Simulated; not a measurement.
**One crystal, many levels of theory: SnH2C (chair-type functionalised monolayer)**

Wanted: a ladder of band gaps for SnH2C (chair-type functionalised monolayer), from density functionals to G0W0.

Calculated with an electronic-structure code; density functionals, hybrids and G0W0, plane waves, PAW.

### 1. Set-up

The cell holds 4 atoms: 1 C, 1 Sn and 2 H. Its edges and angles: a = 3.605 Å, b = 3.605 Å, c = 30.200 Å, α = 90.0°, β = 90.0°, γ = 120.0°. Vacuum lies along c.

The structure was relaxed with PBE. The runs that relaxed it are not among those shown. The Coulomb interaction is cut off across the vacuum.

The logs state that the PAW files were generated under PBE.

### 2. PBE on the 6×6×1 mesh

Levels along a band path and on the mesh show where this functional puts the band edges.

This step: DFT, PBE, plane waves, PAW; PAW set soft_1.

input.yaml reads:

```yaml
crystal:
  lattice:
    - [3.6052135561, 0.0, 0.0]
    - [-1.8026067781, 3.1222065257, 0.0]
    - [0.0, 0.0, 30.2]
  atoms:
    - { symbol: C, position: [0.3333333333, 0.6666666667, 0.5214790811] }
    - { symbol: Sn, position: [0.6666666667, 0.3333333333, 0.4994250545] }
    - { symbol: H, position: [0.3333333333, 0.6666666667, 0.5579564169] }
    - { symbol: H, position: [0.6666666667, 0.3333333333, 0.4420435831] }
  periodic: [true, true, false]
kpoints:
  mp_grid: { grid: [6, 6, 1] }
  band_path:
    path:
      - [0, 0, 0]
      - [0.5, 0, 0]
      - [0.3333333333333, 0.3333333333333, 0]
      - [0, 0, 0]
    npoints: 10
hamiltonian:
  xc: pbe
  pseudopotentials: { kind: paw, paw: { folder: soft_1 } }
scf:
  occupations: { method: fermi_dirac, width: 0.02 }
  n_extra_bands: 5
output:
  eigenvalues: true
  forces: true
  stress: true
  write_density: true
  write_potential: true
  elf: true
  volumetric_format: npy
```

On the command line:

```console
$ dft run input.yaml --threads 4 --pin off --max-ram 17510MiB --backend cpu --events-out ev --progress --plain --runs-dir out
```

Numbers of over 12 decimals in the logs are rounded to 6 here.

Output:

```text
scf.n_extra_bands = 5 over 10 filled bands (N_el = 20.0): the run solves 15 bands
Engine: dft, aarch64-unknown-linux-gnu
Pseudopotentials: kind: paw
Pseudopotential: C, paw, valence charge 4, recommended cutoff 420 eV (normal), soft_1/C.paw
Pseudopotential: Sn, paw, valence charge 14, recommended cutoff 420 eV (normal), soft_1/Sn.paw
Pseudopotential: H, paw, valence charge 1, recommended cutoff 420 eV (normal), soft_1/H.paw
Functional definition: PBE
  parameter kappa = 0.804
  parameter beta = 0.066725
  exchange = pbe_x(kappa = kappa, mu = beta*pi^2/3)
  correlation = pbe_c(beta = beta)
Crystal: 4 atoms, lattice volume = 339.938 Å³
Basis set: ecut = 420 eV, 6557 PW (Γ), exchange–correlation on 50×50×432 points (8 copies of the dense FFT grid, shifted against one another)
Bands: 15, of which v1, the nominal top of the filled ones, is band 10 counted from 1 (9 counted from 0)
Symmetry: 6 space group operations
Space group: P3m1 (ITA 156), of the structure as read, at distance tolerance 7.0e-5 Å
k-points: 7 of 36 (time reversal used)
Non-local potential: C, projectors of the file, l = 0: 2, l = 1: 2, l = 2: 1
Non-local potential: Sn, projectors of the file, l = 0: 2, l = 1: 2, l = 2: 2, l = 3: 1
Non-local potential: H, projectors of the file, l = 0: 2, l = 1: 1
PAW form: soft (Blöchl's): semilocal exchange-correlation on the pseudo side does not see the compensation charge
PAW one-centre angular grid: C, 110 points (default); XC on 64 Gauss nodes
PAW one-centre angular grid: Sn, 590 points (default); XC on 64 Gauss nodes
PAW one-centre angular grid: H, 110 points (default); XC on 64 Gauss nodes
Initial density: superposition of atomic densities (neutral atoms: chi_scale 0, normalization atom)
Initial wavefunctions: pseudopotential atomic-orbital guess
Functional: x = pbe(κ = 0.804, μ = 0.219515), c = pbe(β = 0.066725)
SCF iter   1: F=—  HF=-6308.277735 eV  |F-HF|=—  |Δ(HF+E_count)|=         —  Δρ=4.23e-2  dr2=9.16e0  ethr=3.10e-3  ⟨swp⟩=12.3  Hψ=953  notcnv=0
preconditioner: auto → none  [insulator: Δε(μ)=3.742 eV  Ē_g=18.667 eV  σ=0.020 eV  W_gap=1.00  n_scr=16 (ndim 8)  ℏωp=9.0 eV  f_vac=0.783  D(μ)=0.00/eV (n_scr^D=0)  ε∞_Penn≈1.2]
SCF iter   2: F=—  HF=-6306.413217 eV  |F-HF|=—  |Δ(HF+E_count)|=    1.86e0  Δρ=2.59e-2  dr2=3.33e0  ethr=3.10e-3  ⟨swp⟩=5.9  Hψ=402  notcnv=0  defer=7
SCF iter   3: F=—  HF=-6305.738587 eV  |F-HF|=—  |Δ(HF+E_count)|=   6.75e-1  Δρ=8.39e-3  dr2=4.98e-1  ethr=3.10e-3  ⟨swp⟩=4.9  Hψ=332  notcnv=0  defer=7
SCF iter   4: F=—  HF=-6305.641528 eV  |F-HF|=—  |Δ(HF+E_count)|=   9.71e-2  Δρ=4.31e-3  dr2=6.72e-2  ethr=2.49e-3  ⟨swp⟩=3.7  Hψ=242  notcnv=0  defer=6
SCF iter   5: F=—  HF=-6305.628161 eV  |F-HF|=—  |Δ(HF+E_count)|=   1.34e-2  Δρ=1.35e-3  dr2=5.27e-3  ethr=3.36e-4  ⟨swp⟩=4.3  Hψ=192  notcnv=0  defer=7
SCF iter   6: F=—  HF=-6305.627928 eV  |F-HF|=—  |Δ(HF+E_count)|=   2.33e-4  Δρ=2.56e-4  dr2=9.64e-5  ethr=2.63e-5  ⟨swp⟩=3.4  Hψ=232  notcnv=0  defer=7
SCF iter   7: F=—  HF=-6305.628075 eV  |F-HF|=—  |Δ(HF+E_count)|=   1.47e-4  Δρ=7.76e-5  dr2=8.94e-6  ethr=4.82e-7  ⟨swp⟩=3.0  Hψ=198  notcnv=0  defer=7
SCF iter   8: F=—  HF=-6305.628085 eV  |F-HF|=—  |Δ(HF+E_count)|=   9.68e-6  Δρ=1.04e-5  dr2=5.09e-7  ethr=4.47e-8  ⟨swp⟩=2.7  Hψ=171  notcnv=0  defer=7
SCF iter   9: F=-6305.628085 eV  HF=-6305.628085 eV  |F-HF|=2.15e-9  |Δ(HF+E_count)|=   1.39e-9  Δρ=2.56e-6  dr2=2.42e-8  ethr=5.00e-10  ⟨swp⟩=25.1  Hψ=1283  notcnv=0
SCF 1 converged in 9 iterations: F = -6305.628085 eV  dr2 = 2.42e-8
[...]
NSCF: frozen V_eff on 31 k-points
WARN: The output density's exchange-correlation potential varies sharply where the density is thin. Do not read a vacuum level from v_tot or v_xc, or from such a field of the output density. On a cell that repeats whose density bears no net charge and no dipole along the vacuum's axis use v_es (v_loc + v_h of the components); under efield.dipole_correction with no amplitude use v_es + v_field, which holds any externa [...]
SCF converged after 9 iterations
Free energy (F): -6305.628085 eV
Harris-Foulkes:  -6305.628085 eV  (|F-HF|=2.15e-9)
Internal energy: -6305.628085 eV  (E = F + TS)
E sigma→0 (E₀):  -6305.628085 eV
Fermi energy:    -3.822341 eV
--- Per-component energies (eV) ---
  E_band       = -352.202923
  E_kinetic    = 280.331835
  E_local      = -22663.651915  (includes V_loc(G=0)·N_el)
  E_nonlocal   = 169.675865
  E_hartree    = 11178.117807
  E_xc         = -189.168609
  E_vxc        = -159.283756  (∫ρ·V_xc dr)
  E_paw        = -4472.473475  (= ΣΔE_a)
  E_vpaw       = -335.514874  (= ΣTr[D̂ρ^β])
  E_aug_tail   = -0.001720  (compensation charges beyond the density's cutoff)
  E_ewald      = 9391.542128
  E_smearing   = -0.000000  (= −TS)
  E_closure    = -0.000000  (closes the sum)
  Σ components = -6305.628085   (vs F -6305.628085, Δ=0.00e0)
--- Forces (eV/Å), atoms counted from 1 ---
  atom   1  C      0.00000000     0.00000000    -0.00163767
  atom   2  Sn    -0.00000000    -0.00000000     0.00153635
  atom   3  H     -0.00000000    -0.00000000     0.00073157
  atom   4  H      0.00000000     0.00000000    -0.00067439
  max |Σ_I F_I| component: 4.41e-5 eV/Å
--- 2D stress c σ (N/m, compression-positive) ---
       -0.005236      -0.000000       0.000000
       -0.000000      -0.005236       0.000000
        0.000000       0.000000       0.000000
  P = ½ c Tr σ = -0.0052 N/m
--- Band table (eV; the first three rows and the last of 7) ---
  k-point 0: bands = [... 6 lower, -11.6384, -7.2255, -4.9086, -4.9086, -2.7499, -1.0765 (-1.0781°), -0.2755, -0.0971, ... 1 higher]
  k-point 1: bands = [... 6 lower, -11.4990, -7.2448, -6.5981, -5.3748, -1.6458 (-1.6458°), -0.6231 (-0.6246°), 0.0707, 0.1962, ... 1 higher]
  k-point 2: bands = [... 6 lower, -11.4217, -8.6963, -7.1566, -6.1307, -1.4753, 0.0181 (0.0181°), 0.3713 (0.3711°), 1.2948, ... 1 higher]
  k-point 6: bands = [... 6 lower, -11.6433, -8.8273, -8.5146, -7.1683, -0.0972, 0.8181, 1.0333, 1.7833, ... 1 higher]
  ° read free of the cell's end (the report's vacuum.weakly_bound_levels)
```

Elapsed: 4.1 s, on 4 threads of Arm Neoverse V1, shared host; peak memory 0.53 GiB.

This step gave:

```yaml
filled_bands: 10
gap: 2.159 eV
valence_top_at: Γ
conduction_bottom_at: Γ
least_direct_gap: 2.159 eV
cell_height: 30.20 Å
thickness_between_outer_atoms: 3.501 Å
ionisation_potential_top_face: 4.208 eV
electron_affinity_top_face: 2.050 eV
```

Over mesh and path the gap is 2.159 eV, direct, at k = Γ. The program's warnings for this run: xc potential rough in thin density.

### 3. PBE+SOC on the 9×9×1 mesh

This run has two-component orbitals with spin-orbit coupling.

This step: DFT, PBE with spin-orbit coupling, plane waves, PAW; PAW set soft_1.

Changes to input.yaml since step 2:

```diff
@@ -12,3 +12,3 @@
 kpoints:
-  mp_grid: { grid: [6, 6, 1] }
+  mp_grid: { grid: [9, 9, 1] }
   band_path:
@@ -22,6 +22,9 @@
   xc: pbe
-  pseudopotentials: { kind: paw, paw: { folder: soft_1 } }
+  pseudopotentials: { kind: paw_fr, paw: { folder: soft_1 } }
 scf:
-  occupations: { method: fermi_dirac, width: 0.02 }
-  n_extra_bands: 5
+  occupations: { method: fixed }
+  n_extra_bands: 10
+magnetization:
+  noncollinear: true
+  spin_orbit: true
 output:
@@ -30,5 +33 @@
   stress: true
-  write_density: true
-  write_potential: true
-  elf: true
-  volumetric_format: npy
```

Output:

```text
[...]
non-collinear run that drives no moment, with spin-orbit: no starting moment large enough to seed its density (crystal.atoms[].spin), no starting occupations that ask for one, no magnetisation constraint and no magnetic field, so the semilocal B_xc is pinned to zero
Crystal: 4 atoms, lattice volume = 339.938 Å³
Basis set: ecut = 420 eV, 6557 PW (Γ), exchange–correlation on 50×50×432 points (8 copies of the dense FFT grid, shifted against one another)
Bands: 30, of which v1, the nominal top of the filled ones, is band 20 counted from 1 (19 counted from 0)
Symmetry: 6 space group operations + 6 with time reversal
[...]
k-points: 12 of 81 (time reversal used)
Projection manifold: j_resolved (fully-relativistic pseudo-atomic orbitals)
[...]
atom   3  H     -0.00000000    -0.00000000     0.00005220
  atom   4  H      0.00000000     0.00000000     0.00925789
  max |Σ_I F_I| component: 9.84e-5 eV/Å
--- 2D stress c σ (N/m, compression-positive) ---
       -0.017947      -0.000000       0.000000
        0.000000      -0.017947       0.000000
        0.000000       0.000000       0.000000
  P = ½ c Tr σ = -0.0179 N/m
--- Band table (eV; the first three rows and the last of 12) ---
  k-point 0: bands = [... 16 lower, -4.9655, -4.9655, -4.8732, -4.8732, -2.7505, -2.7505, -1.0772 (-1.0788°), -1.0772 (-1.0788°), ... 6 higher]
  k-point 1: bands = [... 16 lower, -5.9279, -5.8262, -5.1482, -5.1376, -2.0719 (-2.0719°), -2.0341 (-2.0341°), -0.8562 (-0.8579°), -0.8536 (-0.8554°), ... 6 higher]
  k-point 2: bands = [... 16 lower, -7.0963, -7.0230, -5.6532, -5.6440, -1.4245 (-1.4245°), -1.4083 (-1.4083°), -0.4018 (-0.4024°), -0.3999 (-0.4006°), ... 6 higher]
  k-point 11: bands = [... 16 lower, -8.6313, -8.4248, -7.1717, -7.1630, -0.1241, -0.0702, 0.8112, 0.8192, ... 6 higher]
  ° read free of the cell's end (the report's vacuum.weakly_bound_levels)
[key lines of the parts left out:]
SCF converged after 9 iterations
Magnetization: |M| = 0.0000 μB,  M = (+0.0000, +0.0000, +0.0000) μB
Free energy (F): -6307.778466 eV
Fermi energy:    -4.873213 eV
```

The job ended after 28 s (4 threads; peak memory 1.2 GiB; 1.8 min of CPU time).

Numbers from this step:

```yaml
filled_bands: 20
gap: 2.123 eV
valence_top_at: Γ
conduction_bottom_at: Γ
least_direct_gap: 2.123 eV
cell_height: 30.20 Å
thickness_between_outer_atoms: 3.501 Å
ionisation_potential_top_face: 4.176 eV
electron_affinity_top_face: 2.053 eV
```

Over mesh and path the gap is 2.123 eV, direct, at k = Γ. PBE+SOC against PBE: 2.123 − 2.159 = −0.036 eV. The runs also differ in mesh (6×6×1 and 9×9×1), so how much of this comes from spin-orbit coupling alone is not known.

### 4. r2SCAN on the 9×9×1 mesh

r2SCAN is a meta-GGA: it depends on the kinetic-energy density as well as on the density and its gradient.

This step: DFT, r2SCAN, plane waves, PAW; PAW set soft_1.

input.yaml, the sections that differ from step 3:

```yaml
kpoints:
  mp_grid: { grid: [9, 9, 1] }
  band_path:
    path: [[0.0, 0.0, 0.0], [0.5, 0.0, 0.0], [0.3333333333, 0.3333333333, 0.0]]
    npoints: 1
hamiltonian:
  xc: r2scan
  pseudopotentials: { kind: paw, paw: { folder: soft_1 } }
scf:
  occupations: { method: fixed }
  n_extra_bands: 5
# crystal, output: as in step 3
# magnetization: removed
```

Output:

```text
[...]
Crystal: 4 atoms, lattice volume = 339.938 Å³
Basis set: ecut = 500 eV, 8739 PW (Γ), exchange–correlation on 108×108×900 points (64 copies of the dense FFT grid, shifted against one another)
Bands: 15, of which v1, the nominal top of the filled ones, is band 10 counted from 1 (9 counted from 0)
Symmetry: 6 space group operations
[...]
k-point 1: bands = [... 6 lower, -12.0040, -7.5370, -6.0488, -5.3056, -1.8392 (-1.8392°), -0.5334 (-0.5598°), 0.0269, 0.5471, ... 1 higher]
  k-point 2: bands = [... 6 lower, -11.8458, -7.8473, -7.3292, -5.8353, -1.1666 (-1.1666°), -0.0409 (-0.0511°), 0.4277, 0.6105, ... 1 higher]
  k-point 11: bands = [... 6 lower, -11.9886, -9.1955, -8.8041, -7.4803, 0.0880, 1.1477, 1.3021, 2.1454, ... 1 higher]
  ° read free of the cell's end (the report's vacuum.weakly_bound_levels)
[key lines of the parts left out:]
SCF converged after 9 iterations
Free energy (F): -6320.967535 eV
Fermi energy:    -5.066660 eV
P = ½ c Tr σ = -0.9809 N/m
```

The job ended after 8.9 s (4 threads; peak memory 1.1 GiB).

Numbers from this step:

```
gap                             : 2.479 eV
valence top at                  : Γ
conduction bottom at            : Γ
least direct gap                : 2.479 eV
ionisation potential (top face) : 4.352 eV
electron affinity (top face)    : 1.873 eV
```

Over mesh and listed points the gap is 2.479 eV, direct, at k = Γ. r2SCAN against PBE: 2.479 − 2.159 = +0.320 eV. The runs also differ in mesh (6×6×1 and 9×9×1) and plane-wave cutoff (420 eV and 500 eV), so how much of this comes from the functional alone is not known.

### 5. HSE06 on the 6×6×1 mesh

HSE06 mixes in a quarter of exact exchange at short range.

This step: DFT, HSE06, plane waves, PAW; PAW set soft_1.

Changes to input.yaml since step 4:

```diff
@@ -12,3 +12,3 @@
 kpoints:
-  mp_grid: { grid: [9, 9, 1] }
+  mp_grid: { grid: [6, 6, 1] }
   band_path:
@@ -17,3 +17,3 @@
 hamiltonian:
-  xc: r2scan
+  xc: hse06
   pseudopotentials: { kind: paw, paw: { folder: soft_1 } }
@@ -22,5 +22,8 @@
   n_extra_bands: 5
+  convergence: { dr2_threshold: 1.0e-10 }
 output:
   eigenvalues: true
-  forces: true
-  stress: true
+  write_density: true
+  write_potential: true
+  elf: true
+  volumetric_format: npy
```

Output:

```text
[...]
davidson cushion auto → on  (no smearing: the cushion is to keep the highest requested band from converging to the state above it; pin scf.eigensolver.cushion to override)
Crystal: 4 atoms, lattice volume = 339.938 Å³
Basis set: ecut = 420 eV, 6557 PW (Γ)
Bands: 15, of which v1, the nominal top of the filled ones, is band 10 counted from 1 (9 counted from 0)
Symmetry: 6 space group operations
[...]
k-points: 7 of 36 (time reversal used)
[...]
k-point 0: bands = [... 6 lower, -12.8069, -8.0325, -5.4037, -5.4037, -2.3593, -0.9047, -0.2623, 0.1356, ... 1 higher]
  k-point 1: bands = [... 6 lower, -12.6502, -8.0566, -7.2118, -5.9152, -1.2818, -0.3579, 0.1471, 0.4346, ... 1 higher]
  k-point 2: bands = [... 6 lower, -12.5356, -9.5914, -7.9409, -6.7491, -1.0896, 0.4046, 0.7287, 1.3506, ... 1 higher]
  k-point 6: bands = [... 6 lower, -12.7117, -9.8023, -9.3429, -7.9351, 0.2883, 1.4298, 1.4902, 2.4648, ... 1 higher]
  the weakly bound empty levels are not read free of the cell's end (exact_exchange)
[key lines of the parts left out:]
Free energy (F): -6309.872047 eV
Fermi energy:    -5.403746 eV
```

It took 73 s on 4 threads; peak memory 4.2 GiB; 4.6 min of CPU time.

Numbers from this step:

| Item | Value |
| --- | --- |
| gap | 3.044 eV |
| valence top at | Γ |
| conduction bottom at | Γ |
| least direct gap | 3.044 eV |
| ionisation potential (top face) | 4.690 eV |
| electron affinity (top face) | 1.645 eV |
| exact-exchange fraction | 0.25 |

Over mesh and listed points the gap is 3.044 eV, direct, at k = Γ. HSE06 against PBE: 3.044 − 2.159 = +0.885 eV, with the same mesh, files and cutoff, and both edges at the same k points. The program's warnings for this run: xc potential rough in thin density.

### 6. PBE0 on the 6×6×1 mesh

PBE0 mixes in a quarter of exact exchange at all distances.

This step: DFT, PBE0, plane waves, PAW; PAW set soft_1.

Changes to input.yaml since step 5:

```diff
@@ -17,3 +17,3 @@
 hamiltonian:
-  xc: hse06
+  xc: pbe0
   pseudopotentials: { kind: paw, paw: { folder: soft_1 } }
@@ -22,8 +22,3 @@
   n_extra_bands: 5
-  convergence: { dr2_threshold: 1.0e-10 }
 output:
   eigenvalues: true
-  write_density: true
-  write_potential: true
-  elf: true
-  volumetric_format: npy
```

Output:

```text
[...]
Crystal: 4 atoms, lattice volume = 339.938 Å³
Basis set: ecut = 420 eV, 6557 PW (Γ)
Bands: 15, of which v1, the nominal top of the filled ones, is band 10 counted from 1 (9 counted from 0)
Symmetry: 6 space group operations
[...]
k-points: 7 of 36 (time reversal used)
[...]
k-point 0: bands = [... 6 lower, -13.2324, -8.4324, -5.7596, -5.7596, -2.0319, -0.7331, -0.1645, 0.3908, ... 1 higher]
  k-point 1: bands = [... 6 lower, -13.0739, -8.4535, -7.5957, -6.2783, -0.9653, -0.1722, 0.2778, 0.7062, ... 1 higher]
  k-point 2: bands = [... 6 lower, -12.9578, -10.0002, -8.3384, -7.1236, -0.7425, 0.6890, 1.0368, 1.4331, ... 1 higher]
  k-point 6: bands = [... 6 lower, -13.1367, -10.2055, -9.7579, -8.3310, 0.6465, 1.8042, 1.8588, 2.8475, ... 1 higher]
  the weakly bound empty levels are not read free of the cell's end (exact_exchange)
[key lines of the parts left out:]
Free energy (F): -6309.195333 eV
Fermi energy:    -5.759575 eV
```

It took 75 s on 4 threads; peak memory 4.2 GiB; 4.7 min of CPU time.

Numbers from this step:

```
gap                             : 3.728 eV
valence top at                  : Γ
conduction bottom at            : Γ
least direct gap                : 3.728 eV
ionisation potential (top face) : 5.045 eV
electron affinity (top face)    : 1.317 eV
exact-exchange fraction         : 0.25
```

Over mesh and listed points the gap is 3.728 eV, direct, at k = Γ. PBE0 against HSE06: 3.728 − 3.044 = +0.684 eV, with the same mesh, files and cutoff, and both edges at the same k points.

### 7. G0W0@PBE, 6×6×1 mesh, 659 empty bands, screening to 90 eV, PAW set soft_1 files

G0W0 replaces the xc potential by a self-energy built once from the orbitals of the start. Levels are corrected in the window of bands that the input names, at points of the mesh.

This step: G0W0 on PBE, plane waves, PAW; PAW set soft_1.

Changes to input.yaml since step 6:

```diff
@@ -13,7 +13,4 @@
   mp_grid: { grid: [6, 6, 1] }
-  band_path:
-    path: [[0.0, 0.0, 0.0], [0.5, 0.0, 0.0], [0.3333333333, 0.3333333333, 0.0]]
-    npoints: 1
 hamiltonian:
-  xc: pbe0
+  xc: pbe
   pseudopotentials: { kind: paw, paw: { folder: soft_1 } }
@@ -21,4 +18,8 @@
   occupations: { method: fixed }
-  n_extra_bands: 5
-output:
-  eigenvalues: true
+  convergence: { dr2_threshold: 1.0e-10 }
+gw:
+  n_empty_bands: 659
+  ecut_chi: 90.0
+  qp_bands: [v2, c2]
+  qp_kpoints: band_edges
+  screening: { model: contour_deformation }
```

Output:

```text
[...]
Crystal: 4 atoms, lattice volume = 339.938 Å³
Basis set: ecut = 420 eV, 6557 PW (Γ)
Bands: 14, of which v1, the nominal top of the filled ones, is band 10 counted from 1 (9 counted from 0)
Symmetry: 6 space group operations
[...]
k-points: 7 of 36 (time reversal used)
[...]
1    12     -0.6229    -3.6252    -2.0215    -6.1994  0.8483    -0.0630    -0.0701  root
[...]
3     9     -7.2339   -16.5062     2.3119   -12.8333  0.7444    -8.6790    -8.5948  root
     3    10     -6.4526   -17.3186     1.8924   -14.5321  0.7429    -7.3743    -7.3466  root
     3    11     -1.6272    -7.6752    -3.3641   -11.7980  0.7861    -0.8513    -0.8685  root
     3    12     -0.1101    -5.8593    -3.4304   -10.1806  0.7908     0.8072     0.7808  root
[key lines of the parts left out:]
SCF converged after 12 iterations
Free energy (F): -6305.628096 eV
Fermi energy:    -4.908691 eV
```

Elapsed: 8.1 min, on 4 threads; peak memory 7.6 GiB; 32 min of CPU time.

Numbers from this step:

- bands summed: 669
- plane waves in the screening matrix: 665
- G0W0 gap over the corrected points: 3.673 eV
- k of the valence top: 0, 0, 0
- k of the conduction bottom: 0, 0, 0
- starting gap on the mesh: 2.159 eV
- Z at the valence top: 0.7517
- Z at the conduction bottom: 0.7895
- least direct G0W0 gap over the corrected points: 3.673 eV

Over 4 of 7 irreducible mesh points the G0W0 gap is 3.673 eV, direct, at k = Γ. The PBE gap of this run on the mesh is 2.159 eV. The two states that bound the G0W0 gap lie that far apart at the start, so the correction of the gap is 3.673 − 2.159 = +1.514 eV.

(Continued in part 2 of 2.)

[Paths, hosts, dates, memory and timing lines, banners, echoed tables and standing remarks are left out of the program output.]

[Logs are printed without paths, hosts, clocks, repeated set-up lines and the standing remarks that a program may print on its own settings, such as how far it seeks lower states.]

[Runs of the session that timed out or met a known fault of the program may be left out.]

[Cells called generated may have been cut or substituted from an entry of the Crystallography Open Database or the Materials Project.]

[Hosts, paths, dates, database ids (printed as entryN), source tags and the programs' standing remarks are cut or masked in the printed files.]
